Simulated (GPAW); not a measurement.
## STM contrast on MoSi2As4 monolayer

Aim: Tersoff-Hamann images of MoSi2As4 monolayer at several biases.

Calculated with GPAW 26.7.0; GPAW, PAW setups; layer in a repeated cell with vacuum, relaxation of atoms and in-plane cell, in the first sound run; inputs show where later runs differ.

Report form: the programs' logs are mostly left out.

### 1. Starting point

The cell holds 7 atoms: 4 As, 2 Si and 1 Mo. Its edges and angles: a = 3.630 Å, b = 3.630 Å, c = 24.910 Å, α = 90.0°, β = 90.0°, γ = 120.0°. Vacuum lies along c.

### 2. Relaxation

The atoms are relaxed first, since the surface dipole, and with it the work function, follows the positions of the outer layers.

Input file run.py:

```python
import json
import numpy as np
from ase import Atoms
from ase.filters import FrechetCellFilter
from ase.optimize import BFGS
from gpaw import GPAW, PW

slab = Atoms(
    ['As', 'Si', 'As', 'Mo', 'As', 'Si', 'As'],
    positions=[
        [0.00000, 0.00000, 8.00000],
        [-0.00000, 2.09578, 8.76197],
        [-0.00000, 2.09578, 10.99197],
        [0.00000, 0.00000, 12.45513],
        [-0.00000, 2.09578, 13.91829],
        [-0.00000, 2.09578, 16.14829],
        [0.00000, 0.00000, 16.91026]],
    cell=[[3.63, 0.0, 0.0], [-1.815, 3.14367, 0.0], [0.0, 0.0, 24.9103]],
    pbc=[True, True, True])

slab.calc = GPAW(mode=PW(600), xc='PBE', kpts={'size': (9, 9, 1), 'gamma': True},
                 occupations={'name': 'fermi-dirac', 'width': 0.05}, nbands='200%',
                 convergence={'density': 1e-05}, maxiter=200,
                 symmetry={'tolerance': 1e-3}, txt='slab.txt')
result = {}
# The in-plane cell is free; stress needs a cell that repeats along all three vectors
path = []
opt = BFGS(FrechetCellFilter(slab, mask=[1, 1, 0, 0, 0, 1]), maxstep=0.2)
opt.attach(lambda: path.append((slab.get_potential_energy(), slab.positions.tolist(), slab.get_forces().tolist())))
result['relaxed'] = bool(opt.run(fmax=0.02, steps=45))
result['path'] = path
result['cell'] = slab.cell.tolist()
print('in-plane lattice', slab.cell.cellpar().round(4)[[0, 1, 5]])
energy = slab.get_potential_energy()
fermi = slab.calc.get_fermi_level()
v = slab.calc.get_electrostatic_potential().mean((0, 1)) - fermi
n = slab.calc.get_pseudo_density().mean((0, 1))
L = slab.cell[2, 2]
z = np.arange(len(v)) * L / len(v)
low, high = slab.positions[:, 2].min(), slab.positions[:, 2].max()
below, above = np.interp([low - 5.8, high + 5.8], z, v)
slopes = [np.interp(x, z, np.gradient(v, z)) for x in (low - 5.8, high + 5.8)]
eps = np.array([[slab.calc.get_eigenvalues(k, s) for k in range(len(slab.calc.get_ibz_k_points()))]
                for s in range(slab.calc.get_number_of_spins())]) - fermi
top, bottom = eps[eps < 0].max(), eps[eps > 0].min()
dipole = slab.get_dipole_moment()[2]
print(f'energy {energy:.4f} eV, Fermi level {fermi:.4f} eV, dipole {dipole:.5f} e A')
print(f'potential 5.8 A off the faces, from the Fermi level: lower {below:.4f} eV, upper {above:.4f} eV')
print(f'slope of the potential there: lower {slopes[0]:.5f}, upper {slopes[1]:.5f} eV/A')
print(f'nearest levels on the mesh: {top:.4f} and {bottom:.4f} eV')
print('magnetic moment', round(slab.get_magnetic_moment(), 3))
result.update(energy=energy, fermi=fermi, dipole=dipole, below=below, above=above, slopes=slopes, edges=[top, bottom],
              z=z.tolist(), v=v.tolist(), n=n.tolist(), positions=slab.positions.tolist(),
              forces=slab.get_forces(apply_constraint=False).tolist(), moments=slab.get_magnetic_moments().tolist())
json.dump(result, open('result.json', 'w'))
```

The run is started by

```
OMP_NUM_THREADS=1 OPENBLAS_NUM_THREADS=1 python run.py
```

It took 24 min on 1 thread of Arm Neoverse V2, shared host; peak memory 0.64 GiB.

Numbers from this step:

```yaml
dipole_along_the_normal: -9.92e-4 e·Å
levels_nearest_the_fermi_level_on_the_mesh: -0.3810, 0.3761 eV from the Fermi level
```

The electrostatic potential energy of an electron (without an applied field's), less the Fermi level, planar mean oscillates, so the rows of the table below give means over windows of 1 Å about each position, cut where the curve ends. Its maxima inside the range that stand out by 2 % of the span (Å: eV): 8.1: -9.80, 9.8: 1.62, 11.7: -5.93, 13.2: -5.93, 15.1: 1.63, 16.8: -9.80. Its minima: 7.5: -14.9, 8.6: -11.8, 11.0: -13.5, 12.5: -17.2, 13.9: -13.5, 16.3: -11.8, 17.4: -14.9.

Table of electrostatic potential energy of an electron (without an applied field's), less the Fermi level, planar mean by z; means over each step:

| z (Å) | electrostatic potential energy of an electron (without an applied field's), less the Fermi level, planar mean (eV) |
| --- | --- |
| 0 | 4.59 |
| 1 | 4.59 |
| 2 | 4.59 |
| 3 | 4.59 |
| 4 | 4.58 |
| 5 | 4.52 |
| 6 | 3.59 |
| 7 | -6.52 |
| 8 | -11.6 |
| 9 | -5.94 |
| 10 | -0.141 |
| 11 | -10.4 |
| 12 | -10.8 |
| 13 | -9.88 |
| 14 | -10.2 |
| 15 | 0.310 |
| 16 | -7.00 |
| 17 | -11.9 |
| 18 | -5.01 |
| 19 | 3.82 |
| 20 | 4.54 |
| 21 | 4.59 |
| 22 | 4.59 |
| 23 | 4.59 |
| 24 | 4.59 |

Pseudo valence density, planar mean against z:

z (Å), pseudo valence density, planar mean (e/Å³) and a bar:
```
      4.0       0.00 
      4.5       0.00 
      5.0       0.00 
      5.5       0.01 
      6.0       0.03 #
      6.5       0.12 ###
      7.0       0.25 ######
      7.5       0.21 #####
      8.0       0.39 ##########
      8.5       0.25 ######
      9.0       0.18 ####
      9.5       0.13 ###
     10.0       0.15 ####
     10.5       0.25 ######
     11.0       0.19 #####
     11.5       0.39 #########
     12.0       0.63 ###############
     12.5       1.23 ##############################
     13.0       0.52 #############
     13.5       0.37 #########
     14.0       0.17 ####
     14.5       0.24 ######
     15.0       0.14 ###
     15.5       0.14 ###
     16.0       0.18 ####
     16.5       0.28 #######
     17.0       0.39 #########
     17.5       0.19 #####
     18.0       0.25 ######
     18.5       0.09 ##
     19.0       0.03 #
     19.5       0.01 
     20.0       0.00 
     20.5       0.00 
     21.0       0.00
```

The relaxation lowered the energy of the cell by 1.59 eV (energies extrapolated to zero smearing; the optimiser's log prints free energies). The largest force left on a free atom is 0.0061 eV/Å.

### 3. The slab's potential

The work function is the vacuum plateau of the electrostatic potential less the Fermi level; a dipole layer lets the two faces have plateaus of their own.

This step: GPAW, PAW setups; slab in vacuum (GPAW 26.7.0).

The cell differs from the one that the last finished run ended in (c 24.910 → 26.000 Å).

Input file run.py:

```python
import json
import numpy as np
from ase import Atoms
from ase.dft.stm import STM
from gpaw import GPAW, PW

slab = Atoms(
    ['As', 'Si', 'As', 'Mo', 'As', 'Si', 'As'],
    positions=[
        [-0.00000, 0.00000, 8.00000],
        [0.00000, 2.08460, 9.12704],
        [0.00000, 2.08460, 11.50288],
        [0.00000, 0.00000, 12.99980],
        [0.00000, 2.08460, 14.49672],
        [0.00000, 2.08460, 16.87256],
        [-0.00000, 0.00000, 17.99960]],
    cell=[[3.61064, -0.0, 0.0], [-1.80532, 3.1269, 0.0], [0.0, 0.0, 25.9996]],
    pbc=[True, True, False])

slab.calc = GPAW(mode=PW(400), xc='PBE', kpts={'size': (9, 9, 1), 'gamma': True},
                 occupations={'name': 'fermi-dirac', 'width': 0.05}, nbands='200%',
                 convergence={'density': 1e-05}, maxiter=200,
                 poissonsolver={'dipolelayer': 'xy'},
                 symmetry={'tolerance': 1e-3}, txt='slab.txt')
result = {}
energy = slab.get_potential_energy()
fermi = slab.calc.get_fermi_level()
v = slab.calc.get_electrostatic_potential().mean((0, 1)) - fermi
n = slab.calc.get_pseudo_density().mean((0, 1))
L = slab.cell[2, 2]
z = np.arange(len(v)) * L / len(v)
low, high = slab.positions[:, 2].min(), slab.positions[:, 2].max()
below, above = np.interp([low - 5.8, high + 5.8], z, v)
slopes = [np.interp(x, z, np.gradient(v, z)) for x in (low - 5.8, high + 5.8)]
eps = np.array([[slab.calc.get_eigenvalues(k, s) for k in range(len(slab.calc.get_ibz_k_points()))]
                for s in range(slab.calc.get_number_of_spins())]) - fermi
top, bottom = eps[eps < 0].max(), eps[eps > 0].min()
dipole = slab.get_dipole_moment()[2]
print(f'energy {energy:.4f} eV, Fermi level {fermi:.4f} eV, dipole {dipole:.5f} e A')
print(f'potential 5.8 A off the faces, from the Fermi level: lower {below:.4f} eV, upper {above:.4f} eV')
print(f'slope of the potential there: lower {slopes[0]:.5f}, upper {slopes[1]:.5f} eV/A')
print(f'nearest levels on the mesh: {top:.4f} and {bottom:.4f} eV')
print('magnetic moment', round(slab.get_magnetic_moment(), 3))
result.update(energy=energy, fermi=fermi, dipole=dipole, below=below, above=above, slopes=slopes, edges=[top, bottom],
              z=z.tolist(), v=v.tolist(), n=n.tolist(), positions=slab.positions.tolist(),
              forces=slab.get_forces(apply_constraint=False).tolist(), moments=slab.get_magnetic_moments().tolist())

# Images need the states of the whole zone, up to time reversal
slab.calc = slab.calc.fixed_density(symmetry={'point_group': False}, txt='states.txt', nbands='260%',
                                    convergence={'bands': 'CBM+0.8'})
stm = STM(slab)
result['stm'] = []
for bias in [-0.5, 0.5]:
    height = high + 3.5
    current = stm.get_averaged_current(bias, height)
    x, y, h = stm.scan(bias, current)
    i, f = divmod(height / L * stm.ldos.shape[2], 1)
    I = abs((1 - f) * stm.ldos[:, :, int(i)] + f * stm.ldos[:, :, int(i) + 1])
    print(f'bias {bias} V: mean current at 3.5 A {current:.4e}, corrugation {np.ptp(h):.4f} A')
    result['stm'].append(dict(bias=bias, current=current, h=(h - high).tolist(), I=I.tolist()))
json.dump(result, open('result.json', 'w'))
```

It took 3.4 min on 1 thread; peak memory 0.56 GiB.

This step gave:

- dipole along the normal: -1.35e-4 e·Å
- levels nearest the Fermi level on the mesh: -0.3810, 0.3762 eV from the Fermi level
- upper work function: 4.587 eV
- lower work function: 4.587 eV
- corrugation -0.5: 0.1229 Å
- upper ionisation energy: 4.968 eV

The electrostatic potential energy of an electron (without an applied field's), less the Fermi level, planar mean oscillates, so the rows of the table below give means over windows of 1 Å about each position, cut where the curve ends. Its maxima inside the range that stand out by 2 % of the span (Å: eV): 8.7: -9.78, 10.3: 1.61, 12.2: -5.99, 13.8: -5.99, 15.7: 1.61, 17.3: -9.78. Its minima: 8.0: -15.0, 9.1: -11.8, 11.5: -13.4, 13.0: -17.2, 14.5: -13.4, 16.9: -11.8, 18.0: -15.0.

Table of electrostatic potential energy of an electron (without an applied field's), less the Fermi level, planar mean by z; means over each step:

| z (Å) | electrostatic potential energy of an electron (without an applied field's), less the Fermi level, planar mean (eV) |
| --- | --- |
| 0 | 4.59 |
| 1 | 4.59 |
| 2 | 4.59 |
| 3 | 4.59 |
| 4 | 4.59 |
| 5 | 4.57 |
| 6 | 4.37 |
| 7 | 1.13 |
| 8 | -11.8 |
| 9 | -10.3 |
| 10 | -0.762 |
| 11 | -5.42 |
| 12 | -8.82 |
| 13 | -13.8 |
| 14 | -8.82 |
| 15 | -5.41 |
| 16 | -0.766 |
| 17 | -10.3 |
| 18 | -11.8 |
| 19 | 1.13 |
| 20 | 4.37 |
| 21 | 4.57 |
| 22 | 4.59 |
| 23 | 4.59 |
| 24 | 4.59 |
| 25 | 4.59 |

The pseudo valence density, planar mean by z:

| z (Å) | pseudo valence density, planar mean (e/Å³) |
| --- | --- |
| 4.5 | 1.1e-4 |
| 5.0 | 4.2e-4 |
| 5.5 | 0.00175 |
| 6.0 | 0.00712 |
| 6.5 | 0.0281 |
| 7.0 | 0.107 |
| 7.5 | 0.248 |
| 8.0 | 0.191 |
| 8.5 | 0.391 |
| 9.0 | 0.267 |
| 9.5 | 0.181 |
| 10.0 | 0.138 |
| 10.5 | 0.149 |
| 11.0 | 0.243 |
| 11.5 | 0.177 |
| 12.0 | 0.377 |
| 12.5 | 0.583 |
| 13.0 | 1.27 |
| 13.5 | 0.582 |
| 14.0 | 0.377 |
| 14.5 | 0.177 |
| 15.0 | 0.243 |
| 15.5 | 0.149 |
| 16.0 | 0.138 |
| 16.5 | 0.181 |
| 17.0 | 0.267 |
| 17.5 | 0.391 |
| 18.0 | 0.191 |
| 18.5 | 0.248 |
| 19.0 | 0.107 |
| 19.5 | 0.0281 |
| 20.0 | 0.00712 |
| 20.5 | 0.00175 |
| 21.0 | 4.2e-4 |
| 21.5 | 1.1e-4 |

Tip height over the top atom over a1 and a2. Sample bias -0.5 V, constant current at the mean current 3.5 Å over the top atom.

Ten even steps from '0' (3.45 Å) to '9' (3.57 Å):
```
998764322223467899
987643221223467899
876432211223467888
664322101223466787
543221001223456666
332210001223345554
222100001222343343
121111111212333332
122222222122222222
122222221222111222
233333322221001222
344444333210001233
566665443210012344
677766533211123356
888876533222233567
999886543222345688
999876432222346789
999865321112356899
```
Columns: a1 from 0 to 0.944; rows upwards: a2 from 0 to 0.944.

Local density of states summed over the bias window over a1 and a2. Sample bias -0.5 V, constant height 3.5 Å over the top atom.

Values in units of 1e-7 arbitrary, 12 rows by 16 columns, each cell a mean:
```
9.7 9.5 9.2 8.8 8.5 8.2 8.0 8.0 8.0 8.1 8.3 8.6 8.9 9.3 9.6 9.8
9.3 9.1 8.8 8.5 8.2 8.1 7.9 7.9 8.0 8.1 8.3 8.6 9.0 9.2 9.4 9.5
8.8 8.6 8.3 8.1 8.0 7.8 7.7 7.8 8.0 8.1 8.3 8.6 8.8 8.9 9.0 9.0
8.4 8.2 8.1 8.0 7.8 7.7 7.7 7.8 8.0 8.1 8.3 8.4 8.6 8.6 8.6 8.6
8.0 8.0 7.9 7.8 7.7 7.7 7.7 7.9 8.0 8.0 8.1 8.3 8.3 8.3 8.3 8.2
8.0 8.0 8.0 7.9 7.9 7.9 7.9 8.0 8.0 8.0 8.1 8.2 8.1 8.2 8.1 8.0
8.0 8.1 8.2 8.1 8.2 8.1 8.0 8.0 8.0 8.0 7.9 7.9 7.9 7.9 8.0 8.0
8.2 8.4 8.4 8.4 8.4 8.3 8.2 8.2 8.1 7.9 7.8 7.8 7.9 8.0 8.1 8.2
8.7 8.9 8.9 8.8 8.7 8.6 8.4 8.2 8.1 7.9 7.8 7.9 8.1 8.2 8.4 8.6
9.1 9.3 9.3 9.1 8.9 8.6 8.3 8.2 8.1 8.0 8.0 8.1 8.2 8.4 8.7 8.9
9.7 9.7 9.6 9.3 8.9 8.6 8.3 8.2 8.1 8.0 8.1 8.3 8.5 8.8 9.2 9.5
9.8 9.8 9.5 9.1 8.8 8.5 8.2 8.0 8.0 8.0 8.1 8.4 8.7 9.1 9.5 9.7
```
Columns: a1 from 0 to 0.944; rows upwards: a2 from 0 to 0.944.

The layer is gapped, so the Fermi level lies somewhere inside the gap, set by smearing and numerics, and these work functions are no property of the material; the band edges below the vacuum level are. The potential is flat to 5.2e-5 eV/Å where it is read, so the vacuum is wide enough. At 0.5 V the search found no usable constant-current contour near the set height, so the printed corrugation is no image; it is left out.

### 4. A changed run

One more run, with changed settings.

run.py: that of step 3 with these lines changed.

```diff
@@ -3,4 +3,4 @@
 from ase import Atoms
-from ase.dft.stm import STM
 from gpaw import GPAW, PW
+from gpaw.external import ConstantElectricField
 
@@ -21,4 +21,5 @@
                  occupations={'name': 'fermi-dirac', 'width': 0.05}, nbands='200%',
-                 convergence={'density': 1e-05}, maxiter=200,
+                 convergence={'density': 1e-05}, maxiter=100,
                  poissonsolver={'dipolelayer': 'xy'},
+                 external=ConstantElectricField(3.0, [0, 0, 1]),
                  symmetry={'tolerance': 1e-3}, txt='slab.txt')
@@ -46,16 +47,2 @@
               forces=slab.get_forces(apply_constraint=False).tolist(), moments=slab.get_magnetic_moments().tolist())
-
-# Images need the states of the whole zone, up to time reversal
-slab.calc = slab.calc.fixed_density(symmetry={'point_group': False}, txt='states.txt', nbands='260%',
-                                    convergence={'bands': 'CBM+0.8'})
-stm = STM(slab)
-result['stm'] = []
-for bias in [-0.5, 0.5]:
-    height = high + 3.5
-    current = stm.get_averaged_current(bias, height)
-    x, y, h = stm.scan(bias, current)
-    i, f = divmod(height / L * stm.ldos.shape[2], 1)
-    I = abs((1 - f) * stm.ldos[:, :, int(i)] + f * stm.ldos[:, :, int(i) + 1])
-    print(f'bias {bias} V: mean current at 3.5 A {current:.4e}, corrugation {np.ptp(h):.4f} A')
-    result['stm'].append(dict(bias=bias, current=current, h=(h - high).tolist(), I=I.tolist()))
 json.dump(result, open('result.json', 'w'))
```

It took 6 min on 1 thread; peak memory 0.44 GiB.

The run finished. A setting was moved off its sound value on purpose, so it serves as a test and not as the result.

The fault put into the input: a field far too strong (field = 3.0).

Side by side:

| quantity | this run | sound run | difference |
| --- | --- | --- | --- |
| dipole along the normal (e·Å) | 3.0877 | -1.345e-4 | 3.09 |

One result that differs is the dipole along the normal, 3.09 e·Å against -1.3e-4 e·Å.

### 5. Outcome

```
work function, both faces (Fermi level placed in the gap by the smearing)        : 4.59 eV
ionisation energy from the upper face (highest filled level on the mesh)         : 4.97 eV
electron affinity from the upper face (lowest empty Kohn-Sham level on the mesh) : 4.21 eV
dipole along the normal                                                          : -1.3e-4 e Å, near the numerical noise
corrugation at -0.5 V                                                            : 0.123 Å
```

**Reading.** At -0.5 V the tip height varies by 0.12 Å over the cell. Negative sample bias images filled states, positive bias empty ones. The levels nearest the Fermi level on the mesh lie 0.757 eV apart, so the slab is gapped there: the smearing puts the Fermi level inside the gap, and from either face the ionisation energy is the work function plus 0.38 eV. Both are Kohn-Sham levels on the mesh, and semilocal gaps are too small, so the affinity tends to come out too large and the ionisation energy too small. The images are of Tersoff-Hamann type: an s-wave tip, no tip-sample forces, heights closer than in a microscope. Biases count from a Fermi level whose place in the gap is arbitrary, so only their reach past the band edges has a meaning. The layer's cell and atoms come from the relaxation; spin-orbit coupling and temperature are left out.

[Logs are printed without paths, hosts, clocks, repeated set-up lines and the standing remarks that a program may print on its own settings, such as how far it seeks lower states.]

[Hosts, paths, dates, database ids (printed as entryN), source tags and the programs' standing remarks are cut or masked in the printed files.]
